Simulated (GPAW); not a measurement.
Records of electronic-structure calculations.

```json
{"subject": "Cl-GaAs-Cl chair monolayer: simulated STM images", "lattice_ang": [[4.203, -0.0, 0.0], [-2.1015, 3.6399, 0.0], [0.0, 0.0, 19.1044]], "atoms": [["Cl", 0.6667, 0.3333, 0.3664], ["As", 0.6667, 0.3333, 0.4814], ["Ga", 0.3333, 0.6667, 0.5192], ["Cl", 0.3333, 0.6667, 0.6336]], "method": "GPAW, PAW setups; slab in vacuum (and 1 further level or step)", "program": "GPAW 26.7.0", "settings_of_one_run": "mode pw, cutoff 400 eV, PBE, k mesh (9, 9), fermi-dirac smearing, smearing width 0.05 eV, nbands 200, dipole on, probe 4.8 Å, height 3.5 Å, vac 7 Å, STM (-1, 1) V", "cost": "3 runs, 6 min in all on 1 thread of Intel Xeon Platinum 8488C (Sapphire Rapids), shared host (the runs of this entry)", "notes": "The levels nearest the Fermi level on the mesh lie 0.705 eV apart, so the slab is gapped there: the smearing puts the Fermi level inside the gap, and from either face the ionisation energy is the work function plus 0.38 eV. Both are Kohn-Sham levels on the mesh, and semilocal gaps are too small, so the affinity tends to come out too large and the ionisation energy too small. The images are of Tersoff-Hamann type: an s-wave tip, no tip-sample forces, heights closer than in a microscope. The relaxation of atoms and cell ran in a fully periodic cell without the dipole layer, so the atoms of this polar layer felt a small spurious field. The layer’s cell and atoms come from the relaxation; spin-orbit coupling and temperature are left out.", "results": {"work_function_upper_and_lower_face_fermi_level_placed_in_the_gap_by_the_smearing": "6.778 and 5.766 eV", "ionisation_energy_from_the_upper_face_highest_filled_level_on_the_mesh": "7.16 eV", "electron_affinity_from_the_upper_face_lowest_empty_kohn_sham_level_on_the_mesh": "6.45 eV", "dipole_along_the_normal": "-0.0857 e Å", "corrugation_at_minus_1_v": "0.536 Å as printed, 0.45 Å or less without short-wave noise", "corrugation_at_1_v": "0.349 Å"}}
```

[Logs are printed without paths, hosts, clocks, repeated set-up lines and the standing remarks that a program may print on its own settings, such as how far it seeks lower states.]

[Hosts, paths, dates, database ids (printed as entryN), source tags and the programs' standing remarks are cut or masked in the printed files.]
